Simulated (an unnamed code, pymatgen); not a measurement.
**TiBiRu4: diffraction from a script**

Aim: the powder lines of TiBiRu4, from the structure by a short script. A made-up structure: cell and coordinates come from a PBE relaxation of a made-up starting structure.

Library: pymatgen 2026.9.24; kinematic powder X-ray diffraction, neutral independent atoms without anomalous dispersion, Lorentz-polarisation factor of an unpolarised beam without monochromator. For the neutron runs: kinematic powder neutron diffraction, constant wavelength, bound coherent scattering lengths of natural elements, Lorentz factor 1/(sin² θ cos θ), nuclear scattering alone.

## Run 1: Fe Kα (mean) X-rays, λ = 1.93735 Å

File run.py:

```python
from pymatgen.analysis.diffraction.xrd import XRDCalculator
from pymatgen.core import Lattice, Structure

s = Structure.from_spacegroup(
    "Cmmm", Lattice.orthorhombic(5.17713, 8.54342, 4.62757),
    ["Bi", "Ru", "Ru", "Ti"],
    [[0, 0, 0],
     [0.25, 0.25, 0.5],
     [0.5, 0.17449, 0],
     [0.5, 0, 0.5]], tol=1e-3)
print(s.composition.formula, "|", len(s), "sites | density %.3f g/cm^3" % s.density)
calc = XRDCalculator(wavelength="FeKa")
pat = calc.get_pattern(s, two_theta_range=(10, 75))
from math import pi
print("  2theta        Q        d        I  hkl")
for tt, d, i, hkls in zip(pat.x, pat.d_hkls, pat.y, pat.hkls):
    if i >= 0.1:
        print(f"{tt:8.3f} {2 * pi / d:8.4f} {d:8.4f} {i:8.2f}  " + " ".join("(" + " ".join(map(str, h["hkl"])) + ")x%d" % h["multiplicity"] for h in hkls))
```

```console
$ python run.py
```

```text
Ti2 Bi2 Ru8 | 12 sites | density 10.727 g/cm^3
  2theta        Q        d        I  hkl
  24.166   1.3578   4.6276    20.94  (0 0 1)x2
  25.275   1.4191   4.4276     5.31  (1 1 0)x4
  26.213   1.4709   4.2717     4.63  (0 2 0)x2
  35.251   1.9640   3.1992    35.34  (1 1 1)x8
  35.951   2.0018   3.1388    39.66  (0 2 1)x4
  43.951   2.4273   2.5886    12.60  (2 0 0)x2
  45.687   2.5181   2.4952    46.33  (1 3 0)x4
  49.499   2.7155   2.3138    62.00  (0 0 2)x2
  50.780   2.7812   2.2591    85.18  (2 0 1)x4
  51.896   2.8382   2.2138    28.33  (2 2 0)x4
  52.342   2.8608   2.1963   100.00  (1 3 1)x8
  53.941   2.9418   2.1359    16.99  (0 4 0)x2
  56.377   3.0640   2.0507     1.84  (1 1 2)x8
  56.865   3.0883   2.0345     0.91  (0 2 2)x4
  58.032   3.1462   1.9971     9.20  (2 2 1)x8
  59.935   3.2400   1.9393     1.84  (0 4 1)x4
  68.322   3.6422   1.7251     7.26  (2 0 2)x4
  69.633   3.7034   1.6966    28.61  (1 3 2)x8
  69.871   3.7145   1.6915     0.55  (3 1 0)x4
  74.541   3.9280   1.5996    20.46  (2 2 2)x8
```

Time and hardware: 1.6 s on 4 threads of Intel(R) Xeon(R) Platinum 8488C (Sapphire Rapids), with other jobs on the host, peak memory 0.18 GiB.

20 lines are printed; the strongest is 131 at 52.34° (d = 2.196 Å).

## Run 2: Fe Kα (mean) X-rays, λ = 1.93735 Å

Changes to run.py:

```diff
@@ -6 +6 @@
-    ["Bi", "Ru", "Ru", "Ti"],
+    ["Bi", {"Ru": 0.8, "Rh": 0.2}, {"Ru": 0.8, "Rh": 0.2}, "Ti"],
```

```console
$ python run.py
```

```text
Ti2 Bi2 Ru6.4 Rh1.6 | 12 sites | density 10.751 g/cm^3
  2theta        Q        d        I  hkl
  24.166   1.3578   4.6276    20.85  (0 0 1)x2
  25.275   1.4191   4.4276     5.20  (1 1 0)x4
  26.213   1.4709   4.2717     4.79  (0 2 0)x2
  35.251   1.9640   3.1992    34.98  (1 1 1)x8
  35.951   2.0018   3.1388    39.62  (0 2 1)x4
  43.951   2.4273   2.5886    12.54  (2 0 0)x2
  45.687   2.5181   2.4952    46.38  (1 3 0)x4
  49.499   2.7155   2.3138    62.11  (0 0 2)x2
  50.780   2.7812   2.2591    85.42  (2 0 1)x4
  51.896   2.8382   2.2138    28.27  (2 2 0)x4
  52.342   2.8608   2.1963   100.00  (1 3 1)x8
  53.941   2.9418   2.1359    16.98  (0 4 0)x2
  56.377   3.0640   2.0507     1.81  (1 1 2)x8
  56.865   3.0883   2.0345     0.95  (0 2 2)x4
  58.032   3.1462   1.9971     9.35  (2 2 1)x8
  59.935   3.2400   1.9393     1.88  (0 4 1)x4
  68.322   3.6422   1.7251     7.23  (2 0 2)x4
  69.633   3.7034   1.6966    28.64  (1 3 2)x8
  69.871   3.7145   1.6915     0.54  (3 1 0)x4
  74.541   3.9280   1.5996    20.43  (2 2 2)x8
```

It took 1.4 s on 4 threads of Intel(R) Xeon(R) Platinum 8488C (Sapphire Rapids) (shared host), peak memory 0.18 GiB.

20 lines are printed; the strongest is 131 at 52.34° (d = 2.196 Å), with Rh in place of Ru, at the fixed cell, x = 0.2.

## Run 3: Fe Kα (mean) X-rays, λ = 1.93735 Å

Changes to run.py:

```diff
@@ -6 +6 @@
-    ["Bi", {"Ru": 0.8, "Rh": 0.2}, {"Ru": 0.8, "Rh": 0.2}, "Ti"],
+    ["Bi", {"Ru": 0.7, "Rh": 0.3}, {"Ru": 0.7, "Rh": 0.3}, "Ti"],
```

```console
$ python run.py
```

```text
Ti2 Bi2 Ru5.6 Rh2.4 | 12 sites | density 10.763 g/cm^3
  2theta        Q        d        I  hkl
  24.166   1.3578   4.6276    20.80  (0 0 1)x2
  25.275   1.4191   4.4276     5.15  (1 1 0)x4
  26.213   1.4709   4.2717     4.88  (0 2 0)x2
  35.251   1.9640   3.1992    34.80  (1 1 1)x8
  35.951   2.0018   3.1388    39.60  (0 2 1)x4
  43.951   2.4273   2.5886    12.51  (2 0 0)x2
  45.687   2.5181   2.4952    46.40  (1 3 0)x4
  49.499   2.7155   2.3138    62.16  (0 0 2)x2
  50.780   2.7812   2.2591    85.53  (2 0 1)x4
  51.896   2.8382   2.2138    28.24  (2 2 0)x4
  52.342   2.8608   2.1963   100.00  (1 3 1)x8
  53.941   2.9418   2.1359    16.97  (0 4 0)x2
  56.377   3.0640   2.0507     1.79  (1 1 2)x8
  56.865   3.0883   2.0345     0.97  (0 2 2)x4
  58.032   3.1462   1.9971     9.42  (2 2 1)x8
  59.935   3.2400   1.9393     1.90  (0 4 1)x4
  68.322   3.6422   1.7251     7.21  (2 0 2)x4
  69.633   3.7034   1.6966    28.66  (1 3 2)x8
  69.871   3.7145   1.6915     0.54  (3 1 0)x4
  74.541   3.9280   1.5996    20.41  (2 2 2)x8
```

Time and hardware: 1.6 s on 4 threads of Intel(R) Xeon(R) Platinum 8488C (Sapphire Rapids), with other jobs on the host, peak memory 0.18 GiB.

20 lines are printed; the strongest is 131 at 52.34° (d = 2.196 Å), with Rh in place of Ru, at the fixed cell, x = 0.3.

## Run 4: Fe Kα (mean) X-rays, λ = 1.93735 Å

Changes to run.py:

```diff
@@ -6 +6 @@
-    ["Bi", {"Ru": 0.7, "Rh": 0.3}, {"Ru": 0.7, "Rh": 0.3}, "Ti"],
+    ["Bi", {"Ru": 0.6, "Rh": 0.4}, {"Ru": 0.6, "Rh": 0.4}, "Ti"],
```

```console
$ python run.py
```

```text
Ti2 Bi2 Ru4.8 Rh3.2 | 12 sites | density 10.775 g/cm^3
  2theta        Q        d        I  hkl
  24.166   1.3578   4.6276    20.76  (0 0 1)x2
  25.275   1.4191   4.4276     5.10  (1 1 0)x4
  26.213   1.4709   4.2717     4.96  (0 2 0)x2
  35.251   1.9640   3.1992    34.62  (1 1 1)x8
  35.951   2.0018   3.1388    39.58  (0 2 1)x4
  43.951   2.4273   2.5886    12.49  (2 0 0)x2
  45.687   2.5181   2.4952    46.43  (1 3 0)x4
  49.499   2.7155   2.3138    62.21  (0 0 2)x2
  50.780   2.7812   2.2591    85.65  (2 0 1)x4
  51.896   2.8382   2.2138    28.22  (2 2 0)x4
  52.342   2.8608   2.1963   100.00  (1 3 1)x8
  53.941   2.9418   2.1359    16.96  (0 4 0)x2
  56.377   3.0640   2.0507     1.77  (1 1 2)x8
  56.865   3.0883   2.0345     0.99  (0 2 2)x4
  58.032   3.1462   1.9971     9.49  (2 2 1)x8
  59.935   3.2400   1.9393     1.92  (0 4 1)x4
  68.322   3.6422   1.7251     7.19  (2 0 2)x4
  69.633   3.7034   1.6966    28.68  (1 3 2)x8
  69.871   3.7145   1.6915     0.54  (3 1 0)x4
  74.541   3.9280   1.5996    20.39  (2 2 2)x8
```

Time and hardware: 1.4 s on 4 threads of Intel(R) Xeon(R) Platinum 8488C (Sapphire Rapids), with other jobs on the host, peak memory 0.18 GiB.

20 lines are printed; the strongest is 131 at 52.34° (d = 2.196 Å), with Rh in place of Ru, at the fixed cell, x = 0.4.

## Run 5: neutrons of λ = 1.225 Å

run.py:

```python
from pymatgen.analysis.diffraction.neutron import NDCalculator
from pymatgen.core import Lattice, Structure

s = Structure.from_spacegroup(
    "Cmmm", Lattice.orthorhombic(5.17713, 8.54342, 4.62757),
    ["Bi", "Ru", "Ru", "Ti"],
    [[0, 0, 0],
     [0.25, 0.25, 0.5],
     [0.5, 0.17449, 0],
     [0.5, 0, 0.5]], tol=1e-3)
print(s.composition.formula, "|", len(s), "sites | density %.3f g/cm^3" % s.density)
calc = NDCalculator(wavelength=1.225)
pat = calc.get_pattern(s, two_theta_range=(5, 50))
print("two_theta,d_spacing,intensity,reflections")
for tt, d, i, hkls in zip(pat.x, pat.d_hkls, pat.y, pat.hkls):
    if i < 1:
        continue
    print(f"{tt:.3f},{d:.4f},{i:.2f}," + " ".join("(" + " ".join(map(str, h["hkl"])) + ")x%d" % h["multiplicity"] for h in hkls))
```

```console
$ python run.py
```

```text
Ti2 Bi2 Ru8 | 12 sites | density 10.727 g/cm^3
two_theta,d_spacing,intensity,reflections
15.212,4.6276,18.16,(0 0 1)x2
15.903,4.4276,7.15,(1 1 0)x4
16.488,4.2717,31.84,(0 2 0)x2
22.505,3.1388,37.51,(0 2 1)x4
27.374,2.5886,1.05,(2 0 0)x2
28.419,2.4952,50.47,(1 3 0)x4
30.700,2.3138,35.93,(0 0 2)x2
31.462,2.2591,100.00,(2 0 1)x4
32.123,2.2138,7.19,(2 2 0)x4
32.387,2.1963,42.56,(1 3 1)x8
33.329,2.1359,5.99,(0 4 0)x2
34.757,2.0507,3.18,(1 1 2)x8
35.042,2.0345,14.99,(0 2 2)x4
35.721,1.9971,10.39,(2 2 1)x8
36.823,1.9393,2.03,(0 4 1)x4
42.325,1.6966,48.51,(1 3 2)x8
42.458,1.6915,1.11,(3 1 0)x4
43.652,1.6475,6.24,(2 4 0)x4
45.029,1.5996,7.81,(2 2 2)x8
45.943,1.5694,6.73,(0 4 2)x4
46.488,1.5520,28.48,(2 4 1)x8
46.791,1.5425,2.18,(0 0 3)x2
47.158,1.5312,1.32,(1 5 1)x8
49.040,1.4759,18.81,(3 3 0)x4
49.944,1.4508,8.67,(0 2 3)x4
```

Run time: 1.4 s on 4 threads of Intel(R) Xeon(R) Platinum 8488C (Sapphire Rapids), with other jobs on the host, peak memory 0.18 GiB.

25 lines are printed; the strongest is 201 at 31.46° (d = 2.259 Å).

**Reading.** The cell of run 1 is orthorhombic, Cmmm. All indices obey h+k=2n, so the lattice is C-centred (C). The space group sets no further condition on zones or rows. Absences alone leave C222, Cmm2, C2mm, Cm2m and Cmmm; intensities must choose among them.

[Logs are printed without paths, hosts, clocks, repeated set-up lines and the standing remarks that a program may print on its own settings, such as how far it seeks lower states.]

[A formula made up here can match a known compound.]
